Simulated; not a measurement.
# The stack of 2H-NbSeTe under 1T-ZrS2, shifted by a third of the diagonal under a gate, part 3 of 3

Wanted: Fermi level and gate voltage of the stack of 2H-NbSeTe under 1T-ZrS2, shifted by a third of the diagonal as it is charged.

Plane-wave DFT, LDA, built-in PAW.

So far. Step 7 (Gated layer, added electrons -2×10¹³ per cm², start …): Against the uncharged case this takes -1.44 V.

### Step 8. Gated layer, added electrons 6×10¹³ per cm²

input.yaml

```yaml
crystal:
  lattice:
    - [3.5510965581, 0.0, 0.0]
    - [-1.775548279, 3.0753398306, 0.0]
    - [0.0, 0.0, 49.0438495449]
  atoms:
    - { symbol: Te, position: [0.3333333333, 0.6666666667, 0.4057593395] }
    - { symbol: Nb, position: [0.0, 0.0, 0.4443520167] }
    - { symbol: Se, position: [0.3333333333, 0.6666666667, 0.4758152743] }
    - { symbol: S, position: [0.0, 0.0, 0.5342810616] }
    - { symbol: Zr, position: [0.3333333333, 0.6666666667, 0.5643479155] }
    - { symbol: S, position: [0.6666666667, 0.3333333333, 0.5942406605] }
  periodic: [true, true, false]
  symmetry: { detect: true }
total_charge: -0.065525
kpoints:
  mp_grid: { grid: [36, 36, 1] }
  band_path:
    path: [[0, 0, 0], [0.5, 0, 0], [0.33333333, 0.33333333, 0], [0, 0, 0]]
    npoints: 16
hamiltonian:
  xc: lda
scf:
  occupations: { method: fermi_dirac, width: 0.05 }
  convergence: { dr2_threshold: 1.0e-10 }
output:
  forces: true
  eigenvalues: true
  dos: { projected: true, e_range: [-3, 3], de: 0.01 }
  write_potential: true
  write_density: true
  volumetric_format: npy
  elf: true
external_charges:
  - { charge: 0, barrier: 10, axis: 3, height: 32.144, sigma: 0.25 }
  - { charge: 0.065525, axis: 3, height: 33.644, sigma: 0.42 }
```

Launch:

```console
$ dft run input.yaml --threads 4 --pin off --max-ram 12288MiB --backend cpu --events-out ev --progress --plain --runs-dir out
```

Numbers of over 12 decimals in the logs are rounded to 6 here.

The program printed:

```text
[...]
Crystal: 6 atoms, lattice volume = 535.599 Å³
Basis set: ecut = 420 eV, 10369 PW (Γ)
Bands: 42, of which v1, the nominal top of the filled ones, is band 35 counted from 1 (34 counted from 0)
Symmetry: 6 space group operations
[...]
k-points: 127 of 1296 (time reversal used)
[...]
--- Band table (eV; the first three rows and the last of 127) ---
  k-point 0: bands = [... 31 lower, -4.3466, -4.0470, -4.0470, -2.7598, -2.7392, -2.7392, -1.8899, -0.6071, ... 3 higher]
  k-point 1: bands = [... 31 lower, -4.3779, -4.0601, -4.0598, -2.7772, -2.7136, -2.7022, -1.8828, -0.6237, ... 3 higher]
  k-point 2: bands = [... 31 lower, -4.4627, -4.0969, -4.0957, -2.8109, -2.6763, -2.6005, -1.8594, -0.6679, ... 3 higher]
  k-point 126: bands = [... 31 lower, -6.0486, -5.8611, -4.9518, -3.1761, -1.8980, -1.8225, -1.2914, -1.2323, ... 3 higher]
[key lines of the parts left out:]
SCF converged after 16 iterations
Free energy (F): -22476.370809 eV
Fermi energy:    -3.551903 eV
```

The job ended after 80 s (4 threads of Intel Xeon 6975P-C (Granite Rapids), shared host; peak memory 2.3 GiB).

Against the uncharged case this takes +4.09 V.

### Step 9. Gated layer, added electrons -6×10¹³ per cm²

input.yaml, as its differences from that of step 8:

```diff
@@ -14,3 +14,3 @@
   symmetry: { detect: true }
-total_charge: -0.065525
+total_charge: 0.065525
 kpoints:
@@ -35,2 +35,2 @@
   - { charge: 0, barrier: 10, axis: 3, height: 32.144, sigma: 0.25 }
-  - { charge: 0.065525, axis: 3, height: 33.644, sigma: 0.42 }
+  - { charge: -0.065525, axis: 3, height: 33.644, sigma: 0.42 }
```

The program printed:

```text
[...]
Crystal: 6 atoms, lattice volume = 535.599 Å³
Basis set: ecut = 420 eV, 10369 PW (Γ)
Bands: 42, of which v1, the nominal top of the filled ones, is band 34 counted from 1 (33 counted from 0)
Symmetry: 6 space group operations
[...]
k-points: 127 of 1296 (time reversal used)
[...]
--- Band table (eV; the first three rows and the last of 127) ---
  k-point 0: bands = [... 30 lower, -8.2893, -8.2893, -7.8476, -7.8476, -6.8543, -6.2826, -6.2826, -5.4051, ... 4 higher]
  k-point 1: bands = [... 30 lower, -8.3022, -8.3020, -7.9198, -7.8798, -6.8669, -6.2638, -6.2450, -5.3986, ... 4 higher]
  k-point 2: bands = [... 30 lower, -8.3404, -8.3380, -8.1123, -7.9665, -6.9064, -6.2274, -6.1420, -5.3787, ... 4 higher]
  k-point 126: bands = [... 30 lower, -9.7926, -9.7630, -9.7226, -9.0736, -7.4150, -6.1284, -5.3666, -5.0160, ... 4 higher]
[key lines of the parts left out:]
SCF converged after 16 iterations
Free energy (F): -22475.598703 eV
Fermi energy:    -7.786879 eV
```

Elapsed: 82 s, on 4 threads; peak memory 2.3 GiB; 5.4 min of CPU time.

Against the uncharged case this takes -4.38 V.

### Step 10. The series together

This step: plane-wave DFT, LDA, built-in PAW; charging by gates.

The potential behind each gate is read from every run and counted from the uncharged case.

Voltage on the gate against the layer's Fermi level, from the uncharged case. Table of gate voltage by added electrons:

| added electrons (10¹³ per cm²) | gate voltage (V) |
| --- | --- |
| -6.00 | -4.38 |
| -2.00 | -1.44 |
| -0.50 | -0.357 |
| 0.00 | 0 |
| 0.50 | 0.354 |
| 2.00 | 1.40 |
| 6.00 | 4.09 |

Charge step over voltage step between neighbouring densities. Table of total capacitance by added electrons:

| added electrons (10¹³ per cm²) | total capacitance (µF/cm²) |
| --- | --- |
| -4.00 | 2.18 |
| -1.25 | 2.22 |
| -0.25 | 2.25 |
| 0.25 | 2.26 |
| 1.25 | 2.30 |
| 4.00 | 2.39 |

Work function of the face away from the gate. The work function of the far face stays at 5.36 eV for added electrons from -6 to 6 × 1e13 /cm².

By hand: 10¹³ electrons per cm² are 0.001 e/Å², which by Gauss's law end a field of 0.181 V/Å. At 6×10¹³ holes per cm² the field towards a gate is 1.086 V/Å, which over the 4.5 Å from the outer atoms would drop 4.89 V; the run needs 4.38 V.

### Step 11. Varying the input: basis.xc_grid = 2

This step: plane-wave DFT, LDA, built-in PAW.

A run with a changed input: it repeats the earlier run at 0.5 × 10¹³ added electrons per cm² with basis.xc_grid to 2.

input.yaml, the sections that differ from step 9:

```yaml
total_charge: -0.00546
kpoints:
  mp_grid: { grid: [36, 36, 1] }
output:
  forces: true
  eigenvalues: true
  write_potential: true
  write_density: true
  volumetric_format: npy
external_charges:
  - { charge: 0, barrier: 10, axis: 3, height: 32.144, sigma: 0.25 }
  - { charge: 0.00546, axis: 3, height: 33.644, sigma: 0.42 }
basis:
  xc_grid: 2
# crystal, hamiltonian, scf: as in step 9
```

The program printed:

```text
[...]
Crystal: 6 atoms, lattice volume = 535.599 Å³
Basis set: ecut = 420 eV, 10369 PW (Γ), exchange–correlation on 48×48×720 points (8 copies of the dense FFT grid, shifted against one another)
Bands: 42, of which v1, the nominal top of the filled ones, is band 35 counted from 1 (34 counted from 0)
Symmetry: 6 space group operations
[...]
k-points: 127 of 1296 (time reversal used)
[...]
SCF iter   1: F=—  HF=-22478.323785 eV  |F-HF|=—  |Δ(HF+E_count)|=         —  Δρ=2.95e-2  dr2=2.57e1  ethr=3.10e-3  ⟨swp⟩=17.4  Hψ=38065  notcnv=0  defer=55
[...]
SCF iter  17: F=-22476.146525 eV  HF=-22476.146525 eV  |F-HF|=2.58e-9  |Δ(HF+E_count)|=   5.60e-9  Δρ=9.51e-8  dr2=4.94e-11  ethr=1.00e-12  ⟨swp⟩=26.3  Hψ=45054  notcnv=0
SCF 1 converged in 17 iterations: F = -22476.146525 eV  dr2 = 4.94e-11
[...]
SCF converged after 17 iterations
Free energy (F): -22476.146525 eV
[...]
Internal energy: -22476.118380 eV  (E = F + TS)
E sigma→0 (E₀):  -22476.132452 eV
Entropy (-TS):   -0.028145 eV (-4.691 meV/atom)
Fermi energy:    -5.420139 eV
[...]
--- Forces (eV/Å), atoms and charges each counted from 1 ---
  atom   1  Te    -0.00000000     0.00000000     0.00310266
  atom   2  Nb    -0.00000000    -0.00000000    -0.00196937
  atom   3  Se    -0.00000000     0.00000000    -0.00085317
  atom   4  S      0.00000000     0.00000000     0.00857787
  atom   5  Zr    -0.00000000    -0.00000000    -0.02847668
  atom   6  S     -0.00000000    -0.00000000     0.00144635
  external charge   1     0.00000000     0.00000000     0.01841715
  external charge   2     0.00000000     0.00000000    -0.00024681
  max |Σ_I F_I| component, the external charges' with the atoms': 2.00e-6 eV/Å
--- Band table (eV; the first three rows and the last of 127) ---
  k-point 0: bands = [... 31 lower, -5.9924, -5.9012, -5.9012, -4.5745, -4.3981, -4.3981, -3.5289, -2.4653, ... 3 higher]
  k-point 1: bands = [... 31 lower, -6.0214, -5.9195, -5.9167, -4.5872, -4.3780, -4.3607, -3.5208, -2.4811, ... 3 higher]
  k-point 2: bands = [... 31 lower, -6.1034, -5.9594, -5.9567, -4.6239, -4.3403, -4.2580, -3.4950, -2.5238, ... 3 higher]
  k-point 126: bands = [... 31 lower, -7.7434, -7.6445, -6.7926, -5.0429, -3.7614, -3.4804, -2.9567, -2.8782, ... 3 higher]
```

Wall time 75 s (4 threads); peak memory 2.3 GiB; 4.9 min of CPU time.

Numbers from this step:

* energy at zero smearing: -22476.1325 eV
* potential beyond the upper barrier and gate, less the barrier, from the Fermi level: 5.483 eV

| quantity | this run | earlier run | difference |
| --- | --- | --- | --- |
| potential beyond the upper barrier and gate, less the barrier, from the Fermi level (eV) | 5.483 | 5.483 | 0 |

Nothing in the table moves by 0.01 in its unit.

### Step 12. A changed input

An input spoilt on purpose, to show how the run answers: it repeats the earlier run at 0.5 × 10¹³ added electrons per cm² with crystal.lattice to [[6.71059985, 0.0, -0.0], [-3.35529992, 5.81154994, 0.0], [0.0, 0.0, 92.67944253]], and scf.max_iter set to 75.

The cell differs from the one that the last finished run ended in (a 3.551 → 6.711 Å, b 3.551 → 6.711 Å, c 49.044 → 92.679 Å).

input.yaml, as its differences from that of step 11:

```diff
@@ -2,5 +2,5 @@
   lattice:
-    - [3.5510965581, 0.0, 0.0]
-    - [-1.775548279, 3.0753398306, 0.0]
-    - [0.0, 0.0, 49.0438495449]
+    - [6.71059985, 0.0, 0.0]
+    - [-3.35529992, 5.81154994, 0.0]
+    - [0.0, 0.0, 92.67944253]
   atoms:
@@ -22,2 +22,3 @@
   convergence: { dr2_threshold: 1.0e-10 }
+  max_iter: 75
 output:
@@ -31,3 +32 @@
   - { charge: 0.00546, axis: 3, height: 33.644, sigma: 0.42 }
-basis:
-  xc_grid: 2
```

The program printed:

```text
band count auto-derived: 43, from the close of a first SCF at 42 (N_el = 69.0; filled up to band 35; 42 by the electrons, moments and atoms)
Engine: dft, x86_64-unknown-linux-gnu
Pseudopotentials: kind: paw
Pseudopotential: Te, paw, valence charge 16, recommended cutoff 420 eV (normal), Te.paw
Pseudopotential: Nb, paw, valence charge 13, recommended cutoff 420 eV (normal), Nb.paw
Pseudopotential: Se, paw, valence charge 16, recommended cutoff 420 eV (normal), Se.paw
Pseudopotential: S, paw, valence charge 6, recommended cutoff 420 eV (normal), S.paw
Pseudopotential: Zr, paw, valence charge 12, recommended cutoff 420 eV (normal), Zr.paw
Functional definition: SPW92
  exchange = slater_x
  correlation = pw_c
Crystal: 6 atoms, lattice volume = 3614.404 Å³
Basis set: ecut = 420 eV, 70857 PW (Γ)
Bands: 42, of which v1, the nominal top of the filled ones, is band 35 counted from 1 (34 counted from 0)
Symmetry: 6 space group operations
Space group: P3m1 (ITA 156), of the structure as read, at distance tolerance 1.5e-4 Å
k-points: 127 of 1296 (time reversal used)
Non-local potential: Te, projectors of the file, l = 0: 2, l = 1: 2, l = 2: 2, l = 3: 2
Non-local potential: Nb, projectors of the file, l = 0: 3, l = 1: 2, l = 2: 2, l = 3: 1
Non-local potential: Se, projectors of the file, l = 0: 2, l = 1: 2, l = 2: 3, l = 3: 1
Non-local potential: S, projectors of the file, l = 0: 2, l = 1: 2, l = 2: 2
Non-local potential: Zr, projectors of the file, l = 0: 3, l = 1: 2, l = 2: 2, l = 3: 2
PAW form: soft (Blöchl's): semilocal exchange-correlation on the pseudo side does not see the compensation charge
PAW frozen core: Te, regenerated for the run's functional, and the local potential with it (the file was generated under x = pbe(κ = 0.804, μ = 0.219515), c = pbe(β = 0.066725))
PAW frozen core: Nb, regenerated for the run's functional, and the local potential with it (the file was generated under x = pbe(κ = 0.804, μ = 0.219515), c = pbe(β = 0.066725))
PAW frozen core: Se, regenerated for the run's functional, and the local potential with it (the file was generated under x = pbe(κ = 0.804, μ = 0.219515), c = pbe(β = 0.066725))
PAW frozen core: S, regenerated for the run's functional, and the local potential with it (the file was generated under x = pbe(κ = 0.804, μ = 0.219515), c = pbe(β = 0.066725))
PAW frozen core: Zr, regenerated for the run's functional, and the local potential with it (the file was generated under x = pbe(κ = 0.804, μ = 0.219515), c = pbe(β = 0.066725))
PAW one-centre angular grid: Te, 590 points (default); XC on 64 Gauss nodes
PAW one-centre angular grid: Nb, 590 points (default); XC on 64 Gauss nodes
PAW one-centre angular grid: Se, 590 points (default); XC on 64 Gauss nodes
PAW one-centre angular grid: S, 110 points (default); XC on 64 Gauss nodes
PAW one-centre angular grid: Zr, 590 points (default); XC on 64 Gauss nodes
Initial density: superposition of atomic densities (neutral atoms scaled as one to the charged cell's electrons: chi_scale 0, normalization atom), corrected by the library's trained network
Initial wavefunctions: pseudopotential atomic-orbital guess
Functional: x = slater, c = lda
SCF iter   1: F=—  HF=-22444.820178 eV  |F-HF|=—  |Δ(HF+E_count)|=         —  Δρ=3.65e-2  dr2=1.15e3  ethr=1.77e-3  ⟨swp⟩=8.3  Hψ=23902  notcnv=0
preconditioner: auto → LDOS  [metal: Δε(μ)=0.050 eV  Ē_g=0.781 eV  σ=0.050 eV  W_gap=0.24  n_scr=202 (ndim 8)  ℏωp=3.1 eV  f_vac=0.825  D(μ)=43.62/eV (n_scr^D=216)  β→1.0]
SCF iter   2: F=—  HF=-22564.195181 eV  |F-HF|=—  |Δ(HF+E_count)|=    1.19e2  Δρ=4.80e-2  dr2=2.86e3  ethr=1.77e-3  ⟨swp⟩=17.4  Hψ=28009  notcnv=0  recentre
SCF iter   3: F=—  HF=-22458.318533 eV  |F-HF|=—  |Δ(HF+E_count)|=    1.06e2  Δρ=2.25e-2  dr2=1.76e2  ethr=1.77e-3  ⟨swp⟩=4.7  Hψ=16827  notcnv=0  defer=240
SCF iter   4: F=—  HF=-22457.493502 eV  |F-HF|=—  |Δ(HF+E_count)|=   8.25e-1  Δρ=3.28e-2  dr2=1.58e3  ethr=1.77e-3  ⟨swp⟩=9.0  Hψ=12312  notcnv=0  defer=45  recentre
SCF iter   5: F=—  HF=-22459.355435 eV  |F-HF|=—  |Δ(HF+E_count)|=    1.86e0  Δρ=3.29e-2  dr2=1.59e3  ethr=1.77e-3  ⟨swp⟩=5.0  Hψ=10024  notcnv=0  defer=10
SCF iter   6: F=—  HF=-22466.101698 eV  |F-HF|=—  |Δ(HF+E_count)|=    6.75e0  Δρ=3.31e-2  dr2=1.59e3  ethr=1.77e-3  ⟨swp⟩=5.3  Hψ=10086  notcnv=0  defer=87
SCF iter   7: F=—  HF=-22467.401230 eV  |F-HF|=—  |Δ(HF+E_count)|=    1.30e0  Δρ=3.46e-2  dr2=1.61e3  ethr=1.77e-3  ⟨swp⟩=5.3  Hψ=10259  notcnv=0  defer=1
SCF iter   8: F=—  HF=-22472.220021 eV  |F-HF|=—  |Δ(HF+E_count)|=    4.82e0  Δρ=3.36e-2  dr2=1.61e3  ethr=1.77e-3  ⟨swp⟩=4.3  Hψ=10320  notcnv=0  defer=1
SCF iter   9: F=—  HF=-22474.321033 eV  |F-HF|=—  |Δ(HF+E_count)|=    2.10e0  Δρ=3.36e-2  dr2=1.62e3  ethr=1.77e-3  ⟨swp⟩=3.3  Hψ=8981  notcnv=0  defer=132
SCF iter  10: F=—  HF=-22468.972876 eV  |F-HF|=—  |Δ(HF+E_count)|=    5.35e0  Δρ=3.34e-2  dr2=1.60e3  ethr=1.77e-3  ⟨swp⟩=3.1  Hψ=7854  notcnv=0  defer=127
SCF iter  11: F=—  HF=-22468.276461 eV  |F-HF|=—  |Δ(HF+E_count)|=   6.96e-1  Δρ=3.54e-2  dr2=1.61e3  ethr=1.77e-3  ⟨swp⟩=2.8  Hψ=7312  notcnv=0  defer=124
SCF iter  12: F=—  HF=-22462.247234 eV  |F-HF|=—  |Δ(HF+E_count)|=    6.03e0  Δρ=3.87e-2  dr2=1.63e3  ethr=1.77e-3  ⟨swp⟩=4.6  Hψ=10392  notcnv=0  defer=122
SCF iter  13: F=—  HF=-22448.664155 eV  |F-HF|=—  |Δ(HF+E_count)|=    1.36e1  Δρ=4.31e-2  dr2=7.72e2  ethr=1.77e-3  ⟨swp⟩=9.2  Hψ=19693  notcnv=0  defer=1
SCF iter  14: F=—  HF=-22463.189648 eV  |F-HF|=—  |Δ(HF+E_count)|=    1.45e1  Δρ=2.97e-2  dr2=1.48e2  ethr=1.77e-3  ⟨swp⟩=10.7  Hψ=35284  notcnv=5  defer=25
SCF iter  15: F=—  HF=-22442.143639 eV  |F-HF|=—  |Δ(HF+E_count)|=    2.10e1  Δρ=1.60e-2  dr2=6.68e1  ethr=1.77e-3  ⟨swp⟩=11.5  Hψ=28908  notcnv=6  defer=51
SCF iter  16: F=—  HF=-22447.937507 eV  |F-HF|=—  |Δ(HF+E_count)|=    5.79e0  Δρ=2.27e-2  dr2=1.20e2  ethr=1.77e-3  ⟨swp⟩=6.3  Hψ=19894  notcnv=2  defer=2
SCF iter  17: F=—  HF=-22448.071053 eV  |F-HF|=—  |Δ(HF+E_count)|=   1.34e-1  Δρ=1.97e-2  dr2=2.25e2  ethr=1.77e-3  ⟨swp⟩=7.7  Hψ=18147  notcnv=18  defer=30
```

It took 10 min on 4 threads; peak memory 11 GiB.

Residual by cycle:

cycle, log10 residual and a bar from the least value:
```
        1        3.1 #####################
        2        3.5 ##############################
        4        3.2 ########################
        5        3.2 ########################
        7        3.2 #########################
        8        3.2 #########################
       10        3.2 #########################
       11        3.2 #########################
       13        2.9 ##################
       14        2.2 ##
       16        2.1 
       17        2.4 ######
```

The run was cut off at its time limit.

After 17 cycles the residual stands at 225.

The fault put into the input: a lattice typed in bohr.

### Step 13. Results

- gap with uncharged gates: none
- gate voltage at 6×10¹³ holes per cm²: -4.38 V
- gate voltage at 6×10¹³ electrons per cm²: +4.09 V
- total capacitance near 4×10¹³ holes per cm²: 2.18 µF/cm²

**Reading.** Putting 6×10¹³ holes per cm² on the layer takes -4.38 V on the gate; how far the Fermi level moves against the bands is taken for single layers without spin and with an even electron count alone. Plates 4.5 Å apart would give 1.97 µF/cm² in vacuum; the computed total runs from 2.2 to 2.39 µF/cm². A value over that of the plates means that the screening charge has its centre outside the outer atoms; a low density of states works the other way. Few carriers sample few k-points, so the slopes at the lowest densities depend on the mesh and on the temperature. The gates are charged sheets behind model barriers, not atoms. The first relaxation ran with spin and lost its moment, and the later runs have none; other magnetic states were not tried. Spin-orbit coupling is left out, which matters for the bands of elements this heavy.

[Logs are printed without paths, hosts, clocks, repeated set-up lines and the standing remarks that a program may print on its own settings, such as how far it seeks lower states.]

[Hosts, paths, dates, database ids (printed as entryN), source tags and the programs' standing remarks are cut or masked in the printed files.]

[Maps of the electrostatic potential energy from the program leave out the sawtooth potential of an applied field or a dipole correction, so their vacuum need not be flat; planar profiles and work functions include it.]
